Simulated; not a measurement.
# A thicker film of SrO (110) from five thinner ones

In a field along its normal an insulating film takes a dipole p. Written as a length, p/(ε₀AE), it should grow by 1 − 1/ε for each ångström added.

Set-up. Plane waves with PAW datasets (the program's set soft_2), PBEsol; rocksalt films relaxed at a bulk in-plane lattice constant near the measured one, then held in weak fields of both signs with a dipole correction (A is the cell's area, E the outer field).

| run | distance between the outer atoms (Å) | p/(ε₀AE) (Å) |
| --- | --- | --- |
| 5 units | 7.007 | 7.939 |
| 6 units | 8.839 | 9.170 |
| 8 units | 12.439 | 11.861 |
| 9 units | 14.232 | 13.205 |
| 12 units | 19.643 | 17.206 |
| 16 units | 26.853 | ? |

Q: Estimate the withheld value from the rows shown.

A least-squares line through the 5 rows shown has slope 0.7369 and intercept 2.7151; no row lies more than 0.060 Å off it. That slope means ε = 1/(1 − 0.7369) = 3.80. At 26.853 it gives 0.7369 × 26.853 + 2.7151 = 22.503 Å, beyond the rows fitted. Rounding and scatter of the rows alone allow about ±0.138 Å there.

The run itself gives 22.547 Å: a miss of +0.044 Å, or 0.2 % of the value. The length is met to within 1 %, though ε is more sensitive than the length: the two thickest films give ε = 3.86.

**Limits.** This is the electronic response alone. A unit is one step of the cut along the normal (a plane, a pair of planes or a cell), and the layers relax along it, away from their bulk spacing where the functional's lattice constant differs from the one held.

Wall times in the study that this comes from, which may hold more runs than are used here (PBEsol, SrO, k-mesh 8×6×1, cutoff 420 eV), all on 4 threads of Arm Neoverse V1, shared host:

| run | atoms | runs | wall time |
| --- | --- | --- | --- |
| relaxation of atoms | 10 | 3 | 69 to 96 s each |
| SCF | 10 | 3 | 20 to 28 s each |
| relaxation of atoms | 12 | 1 | 1.9 min |
| SCF | 12 | 3 | 27 to 32 s each |
| relaxation of atoms | 16 | 3 | 2.4 to 2.9 min each |
| SCF | 16 | 3 | 43 to 60 s each |
| relaxation of atoms | 18 | 1 | 3.7 min |
| SCF | 18 | 3 | 59 to 74 s each |
| relaxation of atoms | 24 | 3 | 5.3 to 7.3 min each |
| SCF | 24 | 3 | 1.7 to 2.1 min each |
| relaxation of atoms | 32 | 1 | 11 min |
| SCF and DOS | 32 | 1 | 3.2 min |
| SCF | 32 | 2 | 3.6 to 3.8 min each |
